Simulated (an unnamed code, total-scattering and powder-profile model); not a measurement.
## The PDF of NaRhSO

Space group R3m (no. 160), a = 3.4396 Å, c = 18.8801 Å.

| site | atom | x | y | z |
| --- | --- | --- | --- | --- |
| 3a | Rh | 0 | 0 | 0.0030 |
| 3a | S | 0 | 0 | 0.2774 |
| 3a | Na | 2/3 | 1/3 | 0.1701 |
| 3a | O | 2/3 | 1/3 | 0.0565 |

A made-up structure: cell and coordinates come from a PBE relaxation of a made-up starting structure.

G(r) = 4πr[ρ(r) − ρ₀] is calculated in real space: each pair gives a Gaussian of variance (Ui + Uj)(1 − δ₂/r² + Qbroad²r²) and weight bi bj/⟨b⟩², damped by exp(−(Qdamp r)²/2) and cut at Qmax. Settings: neutron weights, Uiso Rh 0.0038, S 0.0051, Na 0.0046, O 0.0059 Å², Qmax 25 Å⁻¹, Qdamp 0.006 Å⁻¹, Qbroad 0 Å⁻¹, δ₂ 1 Å², r up to 15.0 Å.

Predict G(r) up to 15 Å.

| maximum (Å) | G (Å⁻²) | heaviest pairs near it |
| --- | --- | --- |
| 2.24 | 6.0 | Rh–O 2.228 Å, 3 per Rh on average; Rh–S 2.276 Å, 3 per Rh on average; Na–O 2.145 Å, 1 per Na on average |
| 2.86 | 0.5 | S–O 2.906 Å, 3 per S on average; S–Na 2.837 Å, 3 per S on average |
| 3.44 | 5.3 | Rh–Rh 3.440 Å, 6 per Rh on average; O–O 3.440 Å, 6 per O on average; Na–Na 3.440 Å, 6 per Na on average |
| 4.08 | 3.4 | Na–O 4.053 Å, 6 per Na on average; Rh–O 4.098 Å, 3 per Rh on average; Rh–S 4.124 Å, 3 per Rh on average |

Weights bi bj/⟨b⟩² an atom pair: Rh–Rh 1.68, Rh–S 0.81, Rh–Na 1.04, Rh–O 1.66, S–S 0.39, S–Na 0.50, S–O 0.80, Na–Na 0.64, Na–O 1.02, O–O 1.63.

Further pairs under 3.3 Å, not among the heaviest above: Rh–Na 3.138 Å, 1 per Rh.

Maxima of clear prominence from the shortest distance on, r in Å (G in Å⁻²): 2.24 (6.0), 2.86 (0.5), 3.44 (5.3), 4.08 (3.4), 4.62 (2.5), 5.35 (2.1), 5.96 (0.8), 6.26 (1.9), 6.70 (3.6), 7.48 (1.9), 8.23 (4.6), 8.69 (0.8), 9.06 (4.9), 9.58 (3.9), 10.25 (1.6), 10.72 (5.3), 11.12 (-1.8), 11.81 (-0.1), 12.32 (4.8), 12.75 (6.8), 13.14 (-2.4), 13.61 (5.2), 14.01 (0.7), 14.48 (5.3), 14.92 (1.9).

Measured cost: 37 s on 4 threads of Intel Xeon Platinum 8259CL at 2.50GHz (Skylake/Cascade Lake), shared host (unnamed code, cell relaxation, PBE, NaRhSO, 4 atoms, k-mesh 10×10×10, cutoff 420 eV).

[A formula made up here can match a known compound.]
